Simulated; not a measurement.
**The stack of Bi2Te3 quintuple layer under 1T-BiTeI, shifted by two thirds of the diagonal between two gates**

Aim: screening and gap of the neutral stack of Bi2Te3 quintuple layer under 1T-BiTeI, shifted by two thirds of the diagonal between oppositely charged gates.

Program: an electronic-structure code. Level of theory: plane-wave DFT, r2SCAN-D4, built-in PAW. Results are calculated unless marked as measured.

### 1. The starting structure

The cell holds 8 atoms: 4 Te, 3 Bi and 1 I. Cell: a = 4.409 Å, b = 4.409 Å, c = 58.426 Å, α = 90.0°, β = 90.0°, γ = 120.0°. Regions: layer 1: Bi2Te3 quintuple layer, 5 atoms (3 Te and 2 Bi); layer 2: 1T-BiTeI, 3 atoms (1 I, 1 Bi and 1 Te). Vacuum lies along c.

### 2. Relaxing the slab

The starting cell is a guess, so the in-plane lattice and the atoms are relaxed first, with the slab cut off from its images along the normal.

input.yaml reads:

```yaml
crystal:
  lattice:
    - [4.408625, 0.0, 0.0]
    - [-2.2043125, 3.8179812458, 0.0]
    - [0.0, 0.0, 58.4256481363]
  atoms:
    - { symbol: Te, position: [0.3333333333, 0.6666666667, 0.3825374765] }
    - { symbol: Bi, position: [0.6666666667, 0.3333333333, 0.4107784982] }
    - { symbol: Te, position: [0.0, 0.0, 0.4441542512] }
    - { symbol: Bi, position: [0.3333333333, 0.6666666667, 0.4775300042] }
    - { symbol: Te, position: [0.6666666667, 0.3333333333, 0.5057710259] }
    - { symbol: I, position: [0.3333333333, 0.6666666667, 0.5622530695] }
    - { symbol: Bi, position: [0.6666666667, 0.3333333333, 0.5910942142] }
    - { symbol: Te, position: [0.0, 0.0, 0.6174625235] }
  periodic: [true, true, false]
kpoints:
  mp_grid: { grid: [12, 12, 1] }
hamiltonian:
  xc: r2scan
  dispersion: d4
scf:
  occupations: { method: fermi_dirac, width: 0.05 }
  convergence: { dr2_threshold: 1.0e-09 }
relax:
  f_tol: 0.004
  max_steps: 90
  cell: {}
output:
  write_potential: true
  write_density: true
  volumetric_format: npy
```

On the command line:

```
dft run input.yaml --threads 4 --pin off --max-ram 12288MiB --backend cpu --events-out ev --progress --plain --runs-dir out
```

Numbers of over 12 decimals in the logs are rounded to 6 here.

Log:

```text
Warning: relax.cell: scf.convergence.dr2_threshold = 1e-9 eV is looser than the 1.42119547634e-10 eV advised for a relaxation that steers and ends on the stress (1e-10 eV for each atom of the cell: 8, times the square of relax.cell.stress_2d_tol = 0.05 N/m over 23.7 Å (the atoms' height at the walk's start and 5 Å past either face), 2.107e-2 GPa, over a crystal's default 0.05). What an SCF threshold leaves in a stress goes as its square root, and in the free energy as the threshold itself, and one threshold admits the most on a small cell: [figures from the program's tests cut] Set scf.convergence.dr2_threshold to 1.42119547634e-10 eV or tighter. [rest of the remark cut]
Engine: dft, x86_64-unknown-linux-gnu
Pseudopotentials: kind: paw
Pseudopotential: Te, paw, valence charge 16, recommended cutoff 500 eV (meta_gga), Te.paw
Pseudopotential: Bi, paw, valence charge 15, recommended cutoff 500 eV (meta_gga), Bi.paw
Pseudopotential: I, paw, valence charge 17, recommended cutoff 500 eV (meta_gga), I.paw
Functional definition: r2SCAN
  parameter k0 = 0.174
  parameter k1 = 0.065
  parameter a1 = 4.9479
  exchange = r2scan_x(k0 = k0, k1 = k1, a1 = a1)
  correlation = r2scan_c
Crystal: 8 atoms, lattice volume = 983.423 Å³
Basis set: ecut = 500 eV, 24705 PW (Γ), exchange–correlation on 144×144×1728 points (64 copies of the dense FFT grid, shifted against one another)
Bands: 76, of which v1, the nominal top of the filled ones, is band 63 counted from 1 (62 counted from 0)
Symmetry: 6 space group operations
Space group: P3m1 (ITA 156), of the structure as read, at distance tolerance 9.9e-5 Å
k-points: 19 of 144 (time reversal used)
Non-local potential: Te, projectors of the file, l = 0: 2, l = 1: 2, l = 2: 2, l = 3: 2
Non-local potential: Bi, projectors of the file, l = 0: 2, l = 1: 2, l = 2: 2, l = 3: 2
Non-local potential: I, projectors of the file, l = 0: 2, l = 1: 2, l = 2: 2, l = 3: 2
PAW form: soft (Blöchl's): semilocal exchange-correlation on the pseudo side does not see the compensation charge
PAW frozen core: Te, regenerated for the run's functional (the file was generated under x = pbe(κ = 0.804, μ = 0.219515), c = pbe(β = 0.066725))
PAW frozen core: Bi, regenerated for the run's functional (the file was generated under x = pbe(κ = 0.804, μ = 0.219515), c = pbe(β = 0.066725))
PAW frozen core: I, regenerated for the run's functional (the file was generated under x = pbe(κ = 0.804, μ = 0.219515), c = pbe(β = 0.066725))
PAW one-centre angular grid: Te, 590 points (default); XC on 160 Gauss nodes
PAW one-centre angular grid: Bi, 590 points (default); XC on 160 Gauss nodes
PAW one-centre angular grid: I, 590 points (default); XC on 160 Gauss nodes
Initial density: superposition of atomic densities (neutral atoms: chi_scale 0, normalization atom), corrected by the library's trained network
Initial wavefunctions: pseudopotential atomic-orbital guess
Functional: x = r2scan, c = r2scan; τ floored in thin density (d = 2e-4 eV/Å³)
SCF iter   1: F=—  HF=-72743.542203 eV  |F-HF|=—  |Δ(HF+E_count)|=         —  Δρ=1.82e-3  dr2=2.70e-1  dr2_τ=1.01e-2  ethr=1.77e-3  ⟨swp⟩=17.6  Hψ=9148  notcnv=0  defer=21
preconditioner: auto → Resta (q_TF=auto, 1.937 Å⁻¹)  ε∞=1.8  [insulator: Δε(μ)=0.703 eV  Ē_g=9.255 eV  σ=0.050 eV  W_gap=1.00  n_scr=150 (ndim 8)  ℏωp=8.0 eV  f_vac=0.702  D(μ)=0.00/eV (n_scr^D=0)  ε∞_Penn≈1.8  vacuum switching on, ρ_ref=6.2e-3 e/Å³]
SCF iter   2: F=—  HF=-72743.634183 eV  |F-HF|=—  |Δ(HF+E_count)|=   9.20e-2  Δρ=2.39e-3  dr2=7.90e-1  dr2_τ=1.90e-3  ethr=2.15e-4  ⟨swp⟩=5.3  Hψ=3162  notcnv=0  defer=93  recentre
SCF iter   3: F=—  HF=-72743.558839 eV  |F-HF|=—  |Δ(HF+E_count)|=   7.53e-2  Δρ=1.06e-3  dr2=3.91e-2  dr2_τ=1.77e-4  ethr=2.15e-4  ⟨swp⟩=5.2  Hψ=2401  notcnv=0  defer=85
SCF iter   4: F=—  HF=-72743.568141 eV  |F-HF|=—  |Δ(HF+E_count)|=   9.30e-3  Δρ=8.10e-4  dr2=1.99e-1  dr2_τ=1.67e-4  ethr=3.10e-5  ⟨swp⟩=3.4  Hψ=2400  notcnv=0  defer=82  recentre
SCF iter   5: F=—  HF=-72743.558202 eV  |F-HF|=—  |Δ(HF+E_count)|=   9.94e-3  Δρ=4.09e-4  dr2=1.72e-3  dr2_τ=6.54e-5  ethr=3.10e-5  ⟨swp⟩=2.9  Hψ=1872  notcnv=0  defer=87
SCF iter   6: F=—  HF=-72743.558973 eV  |F-HF|=—  |Δ(HF+E_count)|=   7.71e-4  Δρ=2.06e-4  dr2=3.05e-4  dr2_τ=7.04e-6  ethr=1.37e-6  ⟨swp⟩=3.8  Hψ=2907  notcnv=0  defer=87
SCF iter   7: F=—  HF=-72743.559136 eV  |F-HF|=—  |Δ(HF+E_count)|=   1.63e-4  Δρ=8.14e-5  dr2=1.60e-4  dr2_τ=2.03e-6  ethr=2.42e-7  ⟨swp⟩=2.9  Hψ=2326  notcnv=0  defer=87
SCF iter   8: F=—  HF=-72743.559163 eV  |F-HF|=—  |Δ(HF+E_count)|=   2.68e-5  Δρ=2.43e-5  dr2=5.66e-6  dr2_τ=1.76e-7  ethr=1.27e-7  ⟨swp⟩=2.5  Hψ=1765  notcnv=0  defer=87
SCF iter   9: F=—  HF=-72743.559229 eV  |F-HF|=—  |Δ(HF+E_count)|=   6.61e-5  Δρ=1.11e-5  dr2=9.60e-7  dr2_τ=4.39e-8  ethr=4.49e-9  ⟨swp⟩=3.3  Hψ=2826  notcnv=0  defer=88
SCF iter  10: F=—  HF=-72743.559230 eV  |F-HF|=—  |Δ(HF+E_count)|=   1.08e-6  Δρ=2.92e-6  dr2=7.84e-8  dr2_τ=3.13e-9  ethr=7.62e-10  ⟨swp⟩=3.4  Hψ=2883  notcnv=0  defer=88
SCF iter  11: F=—  HF=-72743.559230 eV  |F-HF|=—  |Δ(HF+E_count)|=   8.80e-8  Δρ=1.18e-6  dr2=1.66e-8  dr2_τ=4.20e-10  ethr=6.22e-11  ⟨swp⟩=3.2  Hψ=2579  notcnv=0  defer=88
SCF iter  12: F=—  HF=-72743.559230 eV  |F-HF|=—  |Δ(HF+E_count)|=   2.34e-8  Δρ=4.41e-7  dr2=1.87e-8  dr2_τ=6.74e-11  ethr=1.32e-11  ⟨swp⟩=3.1  Hψ=2596  notcnv=0  defer=88
SCF iter  13: F=—  HF=-72743.559230 eV  |F-HF|=—  |Δ(HF+E_count)|=   3.17e-9  Δρ=2.12e-7  dr2=6.23e-9  dr2_τ=1.34e-11  ethr=1.32e-11  ⟨swp⟩=2.3  Hψ=1623  notcnv=0  defer=88
SCF iter  14: F=-72743.559230 eV  HF=-72743.559230 eV  |F-HF|=1.24e-9  |Δ(HF+E_count)|=  1.02e-10  Δρ=9.51e-8  dr2=3.59e-10  dr2_τ=4.10e-12  ethr=1.00e-12  ⟨swp⟩=10.2  Hψ=10213  notcnv=0
SCF 1 converged in 14 iterations: F = -72743.559230 eV  dr2 = 3.59e-10
  Residual-converged pass: ⟨swp⟩=1.1  Hψ=1521  notcnv=0  max |occ|·‖R‖ = 7.0e-9 eV (tolerance 1.0e-8 eV)  dr2=3.59e-10  dr2_τ=4.10e-12  dr2_onsite=7.76e-12  max |Δocc| = 3.3e-15
  greatest PAW one-centre occupation: 0.999 electrons in one spin orbital (limit 2), on the I atom at site 5 (counted from 0), in its partial waves of l = 2
relax step   1: F+E_penalty+E_count = -72743.55922984 eV  Δ(F+E_penalty+E_count) = +0.000e0 eV  max|allowed force component| = 1.748e0 eV/Å  Δτ_max = 0.0000 Å  P = +4.438 N/m  Ω = 983.423 Å³  fix = [c, alpha, beta]  reactions: c +0.000 N/m  (14 SCF iters, accepted)
Crystal: 8 atoms, lattice volume = 991.978 Å³
Basis set: ecut = 500 eV, 24837 PW (Γ), exchange–correlation on 144×144×1728 points (64 copies of the dense FFT grid, shifted against one another)
[...]
Basis set: ecut = 500 eV, 24291 PW (Γ), exchange–correlation on 128×128×1728 points (64 copies of the dense FFT grid, shifted against one another)
Initial wavefunctions: pseudopotential atomic-orbital guess (no wavefunctions were taken with the density)
iter 1 solved again at ethr=1.53e-6 eV; its pass at ethr=3.10e-3 eV (dr2=1.92e-3 eV) is discarded
SCF iter   1: F=—  HF=-72744.017116 eV  |F-HF|=—  |Δ(HF+E_count)|=         —  Δρ=7.21e-6  dr2=8.54e-8  dr2_τ=3.82e-7  ethr=1.53e-6  ⟨swp⟩=5.7  Hψ=14518  notcnv=0
eigensolver tolerance schedule: the retry pair's looser diagonalisation over-reported the residual by 22537.70 of it (diagonalisation noise at an unbounded share of the residual, at the tolerance the schedule requests for it); recorded, not acted on — ethr = c·dr2/N_el stays at c = 1.0e-1
preconditioner: auto → Resta (q_TF=auto, 1.941 Å⁻¹)  ε∞=1.8  [insulator: Δε(μ)=1.230 eV  Ē_g=8.995 eV  σ=0.050 eV  W_gap=1.00  n_scr=150 (ndim 8)  ℏωp=8.1 eV  f_vac=0.686  D(μ)=0.00/eV (n_scr^D=0)  ε∞_Penn≈1.8  vacuum switching on, ρ_ref=5.9e-3 e/Å³]
SCF iter   2: F=—  HF=-72744.017373 eV  |F-HF|=—  |Δ(HF+E_count)|=   2.57e-4  Δρ=3.56e-6  dr2=6.27e-8  dr2_τ=1.07e-8  ethr=6.77e-11  ⟨swp⟩=6.1  Hψ=5720  notcnv=0
SCF iter   3: F=—  HF=-72744.017373 eV  |F-HF|=—  |Δ(HF+E_count)|=   5.47e-8  Δρ=2.09e-6  dr2=3.67e-7  dr2_τ=2.91e-9  ethr=4.97e-11  ⟨swp⟩=2.5  Hψ=2143  notcnv=0  recentre
SCF iter   4: F=—  HF=-72744.017373 eV  |F-HF|=—  |Δ(HF+E_count)|=  5.53e-10  Δρ=1.47e-6  dr2=2.09e-7  dr2_τ=1.85e-9  ethr=4.97e-11  ⟨swp⟩=2.6  Hψ=1726  notcnv=0
SCF iter   5: F=—  HF=-72744.017373 eV  |F-HF|=—  |Δ(HF+E_count)|=  1.75e-10  Δρ=6.64e-7  dr2=2.51e-8  dr2_τ=4.29e-10  ethr=4.97e-11  ⟨swp⟩=2.1  Hψ=1723  notcnv=0
iter 6 met the thresholds in force, and the SCF goes on: an eigenvalue changes by 1.91 meV, over its tolerance of 1.08 meV (output.eigenvalues, Limitations)
SCF iter   6: F=-72744.017373 eV  HF=-72744.017373 eV  |F-HF|=7.71e-10  |Δ(HF+E_count)|=  6.40e-10  Δρ=2.93e-7  dr2=4.98e-10  dr2_τ=7.67e-11  ethr=1.00e-12  ⟨swp⟩=16.1  Hψ=11736  notcnv=0
iter 7 met the thresholds in force, and the SCF goes on: an eigenvalue changes by 1.69 meV, over its tolerance of 1.04 meV (output.eigenvalues, Limitations)
SCF iter   7: F=-72744.017373 eV  HF=-72744.017373 eV  |F-HF|=1.09e-9  |Δ(HF+E_count)|=  4.95e-10  Δρ=1.54e-7  dr2=2.43e-10  dr2_τ=1.88e-11  ethr=1.00e-12  ⟨swp⟩=8.2  Hψ=8681  notcnv=0
Mixer restart at iter 7: flushing history
SCF iter   8: F=-72744.017373 eV  HF=-72744.017373 eV  |F-HF|=1.25e-8  |Δ(HF+E_count)|=   1.51e-9  Δρ=2.85e-7  dr2=1.30e-8  dr2_τ=1.42e-11  ethr=1.00e-12  ⟨swp⟩=2.1  Hψ=2167  notcnv=0  κ⁻¹=1.0e0(r=1)
SCF iter   9: F=-72744.017373 eV  HF=-72744.017373 eV  |F-HF|=1.27e-9  |Δ(HF+E_count)|=   1.32e-9  Δρ=5.80e-8  dr2=9.81e-10  dr2_τ=4.67e-13  ethr=1.00e-12  ⟨swp⟩=9.5  Hψ=10115  notcnv=0
SCF 7 converged in 9 iterations: F = -72744.017373 eV  dr2 = 9.81e-10
relax step   7: F+E_penalty+E_count = -72744.01737292 eV  Δ(F+E_penalty+E_count) = +4.683e-4 eV  max|allowed force component| = 2.711e-3 eV/Å  Δτ_max = 0.0000 Å  P = -0.004 N/m  Ω = 970.302 Å³  fix = [c, alpha, beta]  reactions: c -0.000 N/m  stress off target by 4.46e-3 N/m on what of the cell is left free  SCF on the basis re-selected at this cell (its energy is not comparable with the rows above)  (9 SCF iters)
basis re-selected at this cell: Δ(F+E_penalty+E_count) = +4.683e-4 eV, ΔP = -0.004 N/m vs the last step (what re-selecting the basis moved, of the pressure what is left beyond the Pulay correction that the steps carried, after the strain that the cell walked since its last selection, with what the two solves' SCF thresholds leave and, on support functions, any second-order correction that the steps lacked; it is no measure of the basis error at this ecutwfc). The dense FFT grid was sized anew with the basis: this SCF ran on 32×32×432 points, the steps before it on 36×36×432, so part of this shift can come from that change (see relax.cell in the input reference). [rest of the remark cut]
WARN: The output density's exchange-correlation potential varies sharply where the density is thin. Do not read a vacuum level from v_tot or v_xc, or from such a field of the output density. On a cell that repeats whose density bears no net charge and no dipole along the vacuum's axis use v_es (v_loc + v_h of the components); under efield.dipole_correction with no amplitude use v_es + v_field, which holds any externa [...]
SCF converged after 9 iterations
an eigenvalue changed by more than its tolerance at an iteration that met the thresholds in force, so the SCF went on 2 times, its first undamped step at iteration 7: the last check found none over its tolerance
Free energy (F): -72744.017373 eV
Harris-Foulkes:  -72744.017373 eV  (|F-HF|=1.27e-9)
Internal energy: -72744.017372 eV  (E = F + TS)
E sigma→0 (E₀):  -72744.017373 eV
Entropy (-TS):   -0.000001 eV (-0.000 meV/atom)
Fermi energy:    -4.718207 eV
--- Per-component energies (eV) ---
  E_band       = -3560.128255
  E_kinetic    = 1808.047774
  E_local      = -776136.827857  (includes V_loc(G=0)·N_el)
  E_nonlocal   = 356.211756
  E_hartree    = 387139.495329
  E_xc         = -1004.212073
  E_vxc        = -1055.557776  (∫ρ·V_xc dr)
  E_paw        = -55648.916570  (= ΣΔE_a)
  E_vpaw       = -2879.105142  (= ΣTr[D̂ρ^β])
  E_aug_tail   = -0.001031  (compensation charges beyond the density's cutoff)
  E_vtau       = 68.129672  (kinetic-family band-sum trace: ∫τ·v_τ [+ j·A + Jᵃ·Aᵃ] dr)
  E_ewald      = 370739.364648
  E_disp       = -1.018465  (pairwise vdW)
  E_core_change = 3.839116  (= ΣΔE_core)
  E_smearing   = -0.000001  (= −TS)
  E_closure    = 0.000000  (closes the sum)
  Σ components = -72744.017373   (vs F -72744.017373, Δ=0.00e0)
--- Forces (eV/Å), atoms counted from 1 ---
  atom   1  Te    -0.00000000    -0.00000000     0.00079755
  atom   2  Bi     0.00000000     0.00000000    -0.00143932
  atom   3  Te     0.00000000     0.00000000     0.00005626
  atom   4  Bi    -0.00000000     0.00000000     0.00114388
  atom   5  Te     0.00000000     0.00000000    -0.00127070
  atom   6  I     -0.00000000    -0.00000000     0.00271075
  atom   7  Bi    -0.00000000     0.00000000    -0.00127891
  atom   8  Te     0.00000000     0.00000000    -0.00072297
  max |Σ_I F_I| component: 3.46e-6 eV/Å
--- 2D stress c σ (N/m, compression-positive) ---
       -0.004461       0.000000      -0.000000
        0.000000      -0.004461      -0.000000
       -0.000000      -0.000000      -0.000000
  P = ½ c Tr σ = -0.0045 N/m
--- Band table (eV; the first three rows and the last of 19) ---
  k-point 0: bands = [... 59 lower, -6.0799, -5.7811, -5.7811, -5.7016, -4.1830, -4.0407, -3.6911, -3.6911, ... 9 higher]
  k-point 1: bands = [... 59 lower, -6.1604, -5.7412, -5.6809, -5.4308, -4.0023, -3.8831, -3.5780, -3.5519, ... 9 higher]
  k-point 2: bands = [... 59 lower, -6.0908, -5.7678, -5.7311, -5.4216, -3.8428, -3.6417, -3.3325, -3.2229, ... 9 higher]
  k-point 18: bands = [... 59 lower, -6.6101, -6.6018, -5.8178, -5.8114, -3.2508, -2.9490, -2.6203, -2.4922, ... 9 higher]
  the weakly bound empty levels are not read free of the cell's end (no_gap_told)
--- Relaxed structure (6 steps of the walk, 6 accepted, 1 SCFs on fresh bases) ---
  F+E_penalty+E_count = -72744.01737292 eV   max|allowed force component| = 2.711e-3 eV/Å   (the final SCF, on the basis selected at the relaxed cell)
  cell:  # Å, volume = 970.3024 Å³
    - [4.379116, -2.184085334317565e-18, 0]
    - [-2.189558, 3.792426, 0]
    - [0, 0, 58.4256481363]
  atoms:
    - { symbol: Te, position: [0.333333, 0.666667, 0.376021] }
    - { symbol: Bi, position: [0.666667, 0.333333, 0.405346] }
    - { symbol: Te, position: [-3.523113404488076e-18, 0, 0.440562] }
    - { symbol: Bi, position: [0.333333, 0.666667, 0.475767] }
    - { symbol: Te, position: [0.666667, 0.333333, 0.505104] }
    - { symbol: I, position: [0.333333, 0.666667, 0.562943] }
    - { symbol: Bi, position: [0.666667, 0.333333, 0.598384] }
    - { symbol: Te, position: [9.799712564228696e-18, 0, 0.627453] }
```

Wall time 17 min (4 threads of Intel Xeon Platinum 8259CL at 2.50GHz (Skylake/Cascade Lake), shared host); peak memory 5.3 GiB; 66 min of CPU time.

Relaxation path:

```tsv
step	energy less that of the first step (eV)	largest force component (eV/Å)	volume (Å³)
1	0.0000	1.7476	983.42
2	-0.3698	0.3342	991.98
3	-0.4351	0.1484	987.45
4	-0.4571	0.0356	973.88
5	-0.4585	0.0127	971.00
6	-0.4586	0.0027	970.30
7*	-0.4581	0.0027	970.30
```

Relaxation steps marked * repeat the geometry before them on a plane-wave basis chosen anew for their cell, so energy and pressure can jump there.

The run keeps the 6 symmetry operations that it works with, so distortions that break them were not tested.

```tsv
cell as run	before	after	change
a (Å)	4.409	4.379	-0.7 %
b (Å)	4.409	4.379	-0.7 %
```

The atoms that moved most (Å, along periodic axes as changes of fractional coordinates times the final cell, across vacuum about the mean position):

```tsv
atom	dx	dy	dz	length
Te8	0.000	0.000	0.584	0.584
Bi7	0.000	0.000	0.426	0.426
Te1	0.000	0.000	-0.381	0.381
Bi2	0.000	0.000	-0.317	0.317
Te3	0.000	0.000	-0.210	0.210
Bi4	0.000	0.000	-0.103	0.103
I6	0.000	0.000	0.040	0.040
Te5	0.000	0.000	-0.039	0.039
```

The lattice constant a goes from 4.409 to 4.379 Å.

(Part 1 of 3 ends here.)

[Logs are printed without paths, hosts, clocks, repeated set-up lines and the standing remarks that a program may print on its own settings, such as how far it seeks lower states.]

[Hosts, paths, dates, database ids (printed as entryN), source tags and the programs' standing remarks are cut or masked in the printed files.]

[Maps of the electrostatic potential energy from the program leave out the sawtooth potential of an applied field or a dipole correction, so their vacuum need not be flat; planar profiles and work functions include it.]
